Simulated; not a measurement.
**Simulated STM of butadiene on Mg(0001), bridge site**

Wanted: filled- and empty-state images of butadiene on Mg(0001), bridge site.

Program: an electronic-structure code. Level of theory: plane-wave DFT, r2SCAN-D4, built-in PAW, in the first sound run; inputs show where later runs differ. Results are calculated unless marked as measured.

## (1) The starting structure

The cell holds 37 atoms: 27 Mg, 4 C and 6 H. Its edges and angles: a = 9.630 Å, b = 9.630 Å, c = 25.113 Å, α = 90.0°, β = 90.0°, γ = 60.0°. Vacuum lies along c.

## (2) Relaxing the slab

The structure is relaxed first, because levels and dipoles at a surface follow the positions of the outer atoms.

Contents of input.yaml:

```yaml
crystal:
  lattice:
    - [9.63, 0.0, 0.0]
    - [4.815, 8.3398246384, 0.0]
    - [0.0, 0.0, 25.11304]
  atoms:
    - { symbol: Mg, position: [0.0, 0.0, 0.338469576] }
    - { symbol: Mg, position: [0.0, 0.33333333, 0.338469576] }
    - { symbol: Mg, position: [0.0, 0.66666667, 0.338469576] }
    - { symbol: Mg, position: [0.33333333, 0.0, 0.338469576] }
    - { symbol: Mg, position: [0.33333333, 0.33333333, 0.338469576] }
    - { symbol: Mg, position: [0.33333333, 0.66666667, 0.338469576] }
    - { symbol: Mg, position: [0.66666667, 0.0, 0.338469576] }
    - { symbol: Mg, position: [0.66666667, 0.33333333, 0.338469576] }
    - { symbol: Mg, position: [0.66666667, 0.66666667, 0.338469576] }
    - { symbol: Mg, position: [0.22222222, 0.22222222, 0.4422610723] }
    - { symbol: Mg, position: [0.22222222, 0.55555556, 0.4422610723] }
    - { symbol: Mg, position: [0.22222222, 0.88888889, 0.4422610723] }
    - { symbol: Mg, position: [0.55555556, 0.22222222, 0.4422610723] }
    - { symbol: Mg, position: [0.55555556, 0.55555556, 0.4422610723] }
    - { symbol: Mg, position: [0.55555556, 0.88888889, 0.4422610723] }
    - { symbol: Mg, position: [0.88888889, 0.22222222, 0.4422610723] }
    - { symbol: Mg, position: [0.88888889, 0.55555556, 0.4422610723] }
    - { symbol: Mg, position: [0.88888889, 0.88888889, 0.4422610723] }
    - { symbol: Mg, position: [0.0, 0.0, 0.5460525687] }
    - { symbol: Mg, position: [0.0, 0.33333333, 0.5460525687] }
    - { symbol: Mg, position: [0.0, 0.66666667, 0.5460525687] }
    - { symbol: Mg, position: [0.33333333, 0.0, 0.5460525687] }
    - { symbol: Mg, position: [0.33333333, 0.33333333, 0.5460525687] }
    - { symbol: Mg, position: [0.33333333, 0.66666667, 0.5460525687] }
    - { symbol: Mg, position: [0.66666667, 0.0, 0.5460525687] }
    - { symbol: Mg, position: [0.66666667, 0.33333333, 0.5460525687] }
    - { symbol: Mg, position: [0.66666667, 0.66666667, 0.5460525687] }
    - { symbol: C, position: [0.2695727924, 0.1185687045, 0.661530424] }
    - { symbol: C, position: [0.2456821415, 0.9926532654, 0.661530424] }
    - { symbol: C, position: [0.0876511918, 0.0073467346, 0.661530424] }
    - { symbol: C, position: [0.0637605409, 0.8814312955, 0.661530424] }
    - { symbol: H, position: [0.3890508017, 0.1032476206, 0.661530424] }
    - { symbol: H, position: [0.1697516724, 0.2409454933, 0.661530424] }
    - { symbol: H, position: [0.3485006576, 0.8714168639, 0.661530424] }
    - { symbol: H, position: [0.9848326757, 0.1285831361, 0.661530424] }
    - { symbol: H, position: [0.1635816609, 0.7590545067, 0.661530424] }
    - { symbol: H, position: [0.9442825316, 0.8967523794, 0.661530424] }
kpoints:
  mp_grid: { grid: [4, 4, 1] }
hamiltonian:
  xc: r2scan
  dispersion: d4
scf:
  occupations: { method: fermi_dirac, width: 0.1 }
  convergence: { dr2_threshold: 1.0e-08 }
efield:
  axis: 3
  dipole_correction: true
  ramp_position: 0.97
  ramp_width: 0.06
relax:
  f_tol: 0.015
  max_steps: 90
  constraints: [{ sites: [0, 1, 2, 3, 4, 5, 6, 7, 8] }]
output:
  write_potential: true
  write_density: true
  volumetric_format: npy
```

The run is started by

```bash
> dft run input.yaml --threads 4 --pin off --max-ram 12288MiB --backend cpu --events-out ev --progress --plain --runs-dir out
```

Numbers of over 12 decimals in the logs are rounded to 6 here.

Output:

```text
Engine: dft, aarch64-unknown-linux-gnu
Pseudopotentials: kind: paw
Pseudopotential: Mg, paw, valence charge 10, recommended cutoff 500 eV (meta_gga), Mg.paw
Pseudopotential: C, paw, valence charge 4, recommended cutoff 500 eV (meta_gga), C.paw
Pseudopotential: H, paw, valence charge 1, recommended cutoff 500 eV (meta_gga), H.paw
Functional definition: r2SCAN
  parameter k0 = 0.174
  parameter k1 = 0.065
  parameter a1 = 4.9479
  exchange = r2scan_x(k0 = k0, k1 = k1, a1 = a1)
  correlation = r2scan_c
Crystal: 37 atoms, lattice volume = 2016.891 Å³
Basis set: ecut = 500 eV, 51241 PW (Γ), exchange–correlation on 288×288×768 points (64 copies of the dense FFT grid, shifted against one another)
Bands: 183, of which v1, the nominal top of the filled ones, is band 146 counted from 1 (145 counted from 0)
Symmetry: 1 space group operations
Space group: P1 (ITA 1), of the structure as read, at distance tolerance 1.3e-4 Å
k-points: 10 of 16 (time reversal used)
Non-local potential: Mg, projectors of the file, l = 0: 3, l = 1: 2, l = 2: 1
Non-local potential: C, projectors of the file, l = 0: 2, l = 1: 2, l = 2: 1
Non-local potential: H, projectors of the file, l = 0: 2, l = 1: 1
PAW form: soft (Blöchl's): semilocal exchange-correlation on the pseudo side does not see the compensation charge
PAW frozen core: Mg, regenerated for the run's functional (the file was generated under x = pbe(κ = 0.804, μ = 0.219515), c = pbe(β = 0.066725))
PAW frozen core: C, regenerated for the run's functional (the file was generated under x = pbe(κ = 0.804, μ = 0.219515), c = pbe(β = 0.066725))
PAW one-centre angular grid: Mg, 302 points (default); XC on 224 Gauss nodes
PAW one-centre angular grid: C, 302 points (default); XC on 239 of its mesh's 2573 points in the sphere
PAW one-centre angular grid: H, 302 points (default); XC on 160 Gauss nodes
Initial density: superposition of atomic densities (neutral atoms: chi_scale 0, normalization atom), corrected by the library's trained network
Initial wavefunctions: pseudopotential atomic-orbital guess
Functional: x = r2scan, c = r2scan; τ floored in thin density (d = 2e-4 eV/Å³)
SCF iter   1: F=—  HF=-53109.937038 eV  |F-HF|=—  |Δ(HF+E_count)|=         —  Δρ=4.54e-3  dr2=4.29e-1  dr2_τ=7.83e-1  ethr=1.77e-3  p=-0.066 e·Å  D=-5.91e-3 V/Å  ΔV_dip=0.15 eV  dr2_dipole=5.91e-2  V_vac-E_F(+/−)=3.99/3.85 eV  ⟨swp⟩=14.0  Hψ=10832  notcnv=0  defer=52
efield: sawtooth ramp at fractional position 0.9700 (set: `efield.ramp_position`, or a place that a band, a saddle search or an elastic batch's reference lends), width 0.0600; the density the first Hamiltonian is built on has a dipole p = -0.066 e·Å; the dipole correction subtracts the counter field D = -5.91e-3 V/Å, which shifts the + side's vacuum level by +0.15 eV against the − side's; the planar-averaged density in the ramp window peaks in size at 2.7e-5 e/Å³
preconditioner: auto → LDOS  [metal: Δε(μ)=0.044 eV  Ē_g=5.818 eV  σ=0.100 eV  W_gap=0.11  n_scr=236 (ndim 8)  ℏωp=6.8 eV  f_vac=0.577  D(μ)=13.33/eV (n_scr^D=50)  β→1.0]
SCF iter   2: F=—  HF=-53109.863229 eV  |F-HF|=—  |Δ(HF+E_count)|=   7.38e-2  Δρ=1.84e-3  dr2=9.47e-2  dr2_τ=3.64e-3  ethr=1.47e-4  p=0.223 e·Å  D=2.00e-2 V/Å  ΔV_dip=-0.50 eV  dr2_dipole=1.93e-2  V_vac-E_F(+/−)=3.34/3.84 eV  ⟨swp⟩=3.9  Hψ=3998  notcnv=0  defer=97
SCF iter   3: F=—  HF=-53109.828959 eV  |F-HF|=—  |Δ(HF+E_count)|=   3.43e-2  Δρ=4.29e-4  dr2=5.32e-3  dr2_τ=1.83e-4  ethr=3.24e-5  p=0.184 e·Å  D=1.65e-2 V/Å  ΔV_dip=-0.41 eV  dr2_dipole=2.01e-7  V_vac-E_F(+/−)=3.44/3.85 eV  ⟨swp⟩=2.0  Hψ=3431  notcnv=0  defer=95
SCF iter   4: F=—  HF=-53109.830513 eV  |F-HF|=—  |Δ(HF+E_count)|=   1.55e-3  Δρ=2.82e-4  dr2=2.16e-3  dr2_τ=2.40e-4  ethr=1.82e-6  p=0.195 e·Å  D=1.75e-2 V/Å  ΔV_dip=-0.44 eV  dr2_dipole=5.07e-5  V_vac-E_F(+/−)=3.41/3.85 eV  ⟨swp⟩=2.6  Hψ=2432  notcnv=0  defer=97
SCF iter   5: F=—  HF=-53109.830071 eV  |F-HF|=—  |Δ(HF+E_count)|=   4.42e-4  Δρ=4.56e-5  dr2=1.03e-4  dr2_τ=3.61e-6  ethr=7.39e-7  p=0.198 e·Å  D=1.78e-2 V/Å  ΔV_dip=-0.45 eV  dr2_dipole=1.57e-5  V_vac-E_F(+/−)=3.41/3.86 eV  ⟨swp⟩=2.0  Hψ=2128  notcnv=0  defer=97
SCF iter   6: F=—  HF=-53109.830096 eV  |F-HF|=—  |Δ(HF+E_count)|=   2.49e-5  Δρ=1.92e-5  dr2=1.05e-5  dr2_τ=1.66e-6  ethr=3.52e-8  p=0.196 e·Å  D=1.76e-2 V/Å  ΔV_dip=-0.44 eV  dr2_dipole=4.45e-9  V_vac-E_F(+/−)=3.41/3.86 eV  ⟨swp⟩=2.0  Hψ=2169  notcnv=0  defer=97
SCF iter   7: F=—  HF=-53109.830525 eV  |F-HF|=—  |Δ(HF+E_count)|=   4.29e-4  Δρ=4.46e-6  dr2=8.20e-7  dr2_τ=3.30e-8  ethr=3.59e-9  p=0.196 e·Å  D=1.76e-2 V/Å  ΔV_dip=-0.44 eV  dr2_dipole=1.76e-7  V_vac-E_F(+/−)=3.41/3.86 eV  ⟨swp⟩=2.1  Hψ=2205  notcnv=0  defer=97
SCF iter   8: F=—  HF=-53109.830525 eV  |F-HF|=—  |Δ(HF+E_count)|=   3.39e-7  Δρ=1.81e-6  dr2=8.81e-8  dr2_τ=8.62e-9  ethr=2.81e-10  p=0.196 e·Å  D=1.76e-2 V/Å  ΔV_dip=-0.44 eV  dr2_dipole=6.10e-10  V_vac-E_F(+/−)=3.41/3.86 eV  ⟨swp⟩=2.0  Hψ=2163  notcnv=0  defer=97
SCF iter   9: F=—  HF=-53109.830525 eV  |F-HF|=—  |Δ(HF+E_count)|=   5.39e-8  Δρ=7.35e-7  dr2=1.67e-8  dr2_τ=1.93e-9  ethr=3.42e-12  p=0.196 e·Å  D=1.76e-2 V/Å  ΔV_dip=-0.44 eV  dr2_dipole=5.47e-10  V_vac-E_F(+/−)=3.41/3.86 eV  ⟨swp⟩=9.2  Hψ=10292  notcnv=0
SCF iter  10: F=-53109.830525 eV  HF=-53109.830525 eV  |F-HF|=2.80e-9  |Δ(HF+E_count)|=  5.75e-10  Δρ=1.92e-7  dr2=9.30e-10  dr2_τ=5.73e-11  ethr=3.42e-12  p=0.196 e·Å  D=1.76e-2 V/Å  ΔV_dip=-0.44 eV  dr2_dipole=1.33e-11  V_vac-E_F(+/−)=3.41/3.86 eV  ⟨swp⟩=8.3  Hψ=8762  notcnv=0
WARN: dispersion: an atom stands within reach of a switch of its C6 between two reference coordination numbers of its element: through that C6 alone, e_disp changes by 0.025 eV or more while the distances to its neighbours run over a stretch of 0.05 Å that contains this geometry (sites counted from 0 in the run's list of atoms or, in a supercell that it derives, in that cell's: here a list of 37) — site 9 (Mg): coordination number 7.763 (about 7.08 to 8.45 with every neighbour 0.05 Å farther or nearer), switch near 7.813 between the references 1.670 (weight 1.00) and 13.956 (weight 0.00), e_disp changing by some 0.03 eV; [rest of the remark cut]
SCF 1 converged in 10 iterations: F = -53109.830525 eV  dr2 = 9.30e-10
  greatest PAW one-centre occupation: 1.000 electrons in one spin orbital (limit 2), on the Mg atom at site 15 (counted from 0), in its partial waves of l = 0
relax step   1: F+E_penalty+E_count = -53109.83052493 eV  Δ(F+E_penalty+E_count) = +0.000e0 eV  max|allowed force component| = 6.065e-1 eV/Å  Δτ_max = 0.0000 Å  (10 SCF iters, accepted)
[...]
WARN: The output density's exchange-correlation potential varies sharply where the density is thin. Do not read a vacuum level from v_tot or v_xc, or from such a field of the output density. On a cell that repeats whose density bears no net charge and no dipole along the vacuum's axis use v_es (v_loc + v_h of the components); under efield.dipole_correction with no amplitude use v_es + v_field, which holds any externa [...]
dispersion: the relaxed geometry stands within reach of a switch of an atom's C6, across which e_disp changes (each atom's share, over what another start of this relaxation can change, on this fixed cell, each atom moved by 0.025 Å at the most, and none along a coordinate that relax.constraints holds: site 9 (Mg), some 0.03 eV, crossed with nearer neighbours; site 10 (Mg), some 0.03 eV, crossed with nearer neighbours [...]
SCF converged after 2 iterations
Free energy (F): -53109.945587 eV
Harris-Foulkes:  -53109.945587 eV  (|F-HF|=6.84e-10)
Internal energy: -53109.499608 eV  (E = F + TS)
E sigma→0 (E₀):  -53109.722598 eV
Entropy (-TS):   -0.445979 eV (-12.053 meV/atom)
Fermi energy:    -0.456981 eV
Dipole field:    D = 0.018031 V/Å  (p = 0.200977 e·Å, saw-weighted, corrected)
Work function:   Φ+ = 3.4060 eV   Φ− = 3.8589 eV
Levels:          The Fermi level and band energies are counted from a zero that moves with the ramp; work functions are not
--- Per-component energies (eV) ---
  E_band       = -11902.994852
  E_kinetic    = 2432.567902
  E_local      = -216685.756820  (includes V_loc(G=0)·N_el)
  E_nonlocal   = 2709.683683
  E_hartree    = 101056.155455
  E_xc         = -939.639066
  E_vxc        = -1352.098101  (∫ρ·V_xc dr)
  E_paw        = -8411.068932  (= ΣΔE_a)
  E_vpaw       = -1212.662117  (= ΣTr[D̂ρ^β])
  E_aug_tail   = -0.002982  (compensation charges beyond the density's cutoff)
  E_vtau       = 87.613288  (kinetic-family band-sum trace: ∫τ·v_τ [+ j·A + Jᵃ·Aᵃ] dr)
  E_efield     = 0.001812  (sawtooth field / dipole correction)
  E_vefield    = 5.350157  (∫n·V_field dr)
  E_ewald      = 66730.567021
  E_disp       = -1.200966  (pairwise vdW)
  E_core_change = -0.806715  (= ΣΔE_core)
  E_smearing   = -0.445979  (= −TS)
  E_closure    = -0.000000  (closes the sum)
  Σ components = -53109.945587   (vs F -53109.945587, Δ=0.00e0)
--- Forces (eV/Å), atoms counted from 1 ---
  atom   1  Mg    -0.00261394    -0.00698682     0.05413161
  atom   2  Mg     0.00161251    -0.00197391     0.00153386
  atom   3  Mg    -0.01170035     0.01460120    -0.03471810
  atom   4  Mg     0.00232418    -0.00854789     0.05446838
  atom   5  Mg    -0.00360213    -0.00356455    -0.02478424
  atom   6  Mg    -0.00137285     0.01517258    -0.01037909
  atom   7  Mg     0.00005199    -0.01895065    -0.00453859
  atom   8  Mg     0.00085815    -0.01060021    -0.02296696
  atom   9  Mg     0.01407873     0.02082087    -0.03328419
  atom  10  Mg     0.00000624    -0.00425579    -0.00239361
  atom  11  Mg    -0.00824914    -0.00428966    -0.00030491
  atom  12  Mg    -0.00090035     0.01378200     0.00760166
  atom  13  Mg    -0.00031264    -0.01003646    -0.00015820
  atom  14  Mg     0.00724783    -0.00285584    -0.00050294
  atom  15  Mg     0.00488811     0.00742373     0.00199852
  atom  16  Mg    -0.00045953    -0.00442716     0.00408811
  atom  17  Mg     0.00080355     0.00055414     0.00319139
  atom  18  Mg    -0.00412855     0.00615049    -0.00149742
  atom  19  Mg    -0.00733509     0.00127000     0.01227044
  atom  20  Mg     0.00243881     0.01198701    -0.01334059
  atom  21  Mg    -0.00368759    -0.00197084     0.00470903
  atom  22  Mg     0.00884571    -0.00026921     0.01098474
  atom  23  Mg     0.00136272    -0.00199770     0.00374232
  atom  24  Mg    -0.00299832    -0.00903419    -0.00181706
  atom  25  Mg    -0.00111338     0.00259576    -0.00398828
  atom  26  Mg    -0.00344137     0.00162275    -0.00112836
  atom  27  Mg     0.00719497    -0.00537561     0.00035927
  atom  28  C     -0.01408689     0.00344614    -0.00435884
  atom  29  C      0.01159384    -0.00062134    -0.00020904
  atom  30  C     -0.00899004     0.00260612    -0.00017843
  atom  31  C      0.01346538    -0.00437292    -0.00451411
  atom  32  H      0.00186284    -0.00306330     0.00067419
  atom  33  H      0.00076396     0.00649787     0.00106941
  atom  34  H     -0.00359029    -0.00832945     0.00134061
  atom  35  H      0.00352433     0.00738235     0.00124451
  atom  36  H     -0.00166828    -0.00639068     0.00099072
  atom  37  H     -0.00266428     0.00200826     0.00067952
  max |Σ_I F_I| component: 1.54e-5 eV/Å
--- Band table (eV; the first three rows and the last of 10) ---
  k-point 0: bands = [... 142 lower, -0.7126, -0.6310, -0.6286, -0.4115, -0.4021, 0.1673, 0.2447, 0.3817, ... 33 higher]
  k-point 1: bands = [... 142 lower, -0.7905, -0.7596, -0.7067, -0.4788, -0.4751, -0.1605, 0.1915, 0.3824, ... 33 higher]
  k-point 2: bands = [... 142 lower, -0.8879, -0.7447, -0.3926, -0.3249, -0.3162, -0.3064, -0.3014, 0.2368, ... 33 higher]
  k-point 9: bands = [... 142 lower, -0.8307, -0.7386, -0.3737, -0.3499, -0.3224, -0.3091, -0.3024, 0.2052, ... 33 higher]
--- Relaxed structure (23 steps of the walk, 19 accepted, 0 SCFs on fresh bases) ---
  F+E_penalty+E_count = -53109.94558688 eV   max|allowed force component| = 1.408e-2 eV/Å
  atoms:
    - { symbol: Mg, position: [0.0, 0.0, 0.338469576] }
    - { symbol: Mg, position: [0.0, 0.33333333, 0.338469576] }
    - { symbol: Mg, position: [5.551115123125783e-17, 0.66666667, 0.338469576] }
    - { symbol: Mg, position: [0.33333333, 0.0, 0.338469576] }
    - { symbol: Mg, position: [0.333333, 0.33333333, 0.338469576] }
    - { symbol: Mg, position: [0.333333, 0.66666667, 0.338469576] }
    - { symbol: Mg, position: [0.666667, 0.0, 0.338469576] }
    - { symbol: Mg, position: [0.666667, 0.33333333, 0.338469576] }
    - { symbol: Mg, position: [0.666667, 0.66666667, 0.338469576] }
    - { symbol: Mg, position: [0.223402, 0.220654, 0.442399] }
    - { symbol: Mg, position: [0.221695, 0.555507, 0.441864] }
    - { symbol: Mg, position: [0.221223, 0.890930, 0.443501] }
    - { symbol: Mg, position: [0.555444, 0.222322, 0.442077] }
    - { symbol: Mg, position: [0.556397, 0.555330, 0.441903] }
    - { symbol: Mg, position: [0.554148, 0.889349, 0.442592] }
    - { symbol: Mg, position: [0.889237, 0.220553, 0.442394] }
    - { symbol: Mg, position: [0.888474, 0.556414, 0.442039] }
    - { symbol: Mg, position: [0.889674, 0.889380, 0.442508] }
    - { symbol: Mg, position: [-0.00143668, -0.000339648, 0.549239] }
    - { symbol: Mg, position: [-0.00106662, 0.334980, 0.544217] }
    - { symbol: Mg, position: [5.242206385547288e-5, 0.666150, 0.546045] }
    - { symbol: Mg, position: [0.334569, 0.000353588, 0.549234] }
    - { symbol: Mg, position: [0.332917, 0.333930, 0.546011] }
    - { symbol: Mg, position: [0.334741, 0.664350, 0.544391] }
    - { symbol: Mg, position: [0.666818, -0.000436014, 0.545241] }
    - { symbol: Mg, position: [0.666251, 0.334034, 0.546087] }
    - { symbol: Mg, position: [0.667183, 0.666118, 0.546173] }
    - { symbol: C, position: [0.342642, 0.026631, 0.670523] }
    - { symbol: C, position: [0.252587, 0.955533, 0.670408] }
    - { symbol: C, position: [0.079921, 0.041305, 0.670276] }
    - { symbol: C, position: [-0.010186, 0.970259, 0.670163] }
    - { symbol: H, position: [0.472144, -0.042671, 0.671787] }
    - { symbol: H, position: [0.287932, 0.156004, 0.671626] }
    - { symbol: H, position: [0.311523, 0.825379, 0.670030] }
    - { symbol: H, position: [1.020997, 0.171462, 0.669867] }
    - { symbol: H, position: [0.044449, 0.840894, 0.671333] }
    - { symbol: H, position: [0.860292, 1.039621, 0.671238] }
```

Wall time 70 min (4 threads of Arm Neoverse V2, shared host); peak memory 11 GiB; 4.6 h of CPU time.

[end of part 1 of 4]

[Logs are printed without paths, hosts, clocks, repeated set-up lines and the standing remarks that a program may print on its own settings, such as how far it seeks lower states.]

[Hosts, paths, dates, database ids (printed as entryN), source tags and the programs' standing remarks are cut or masked in the printed files.]
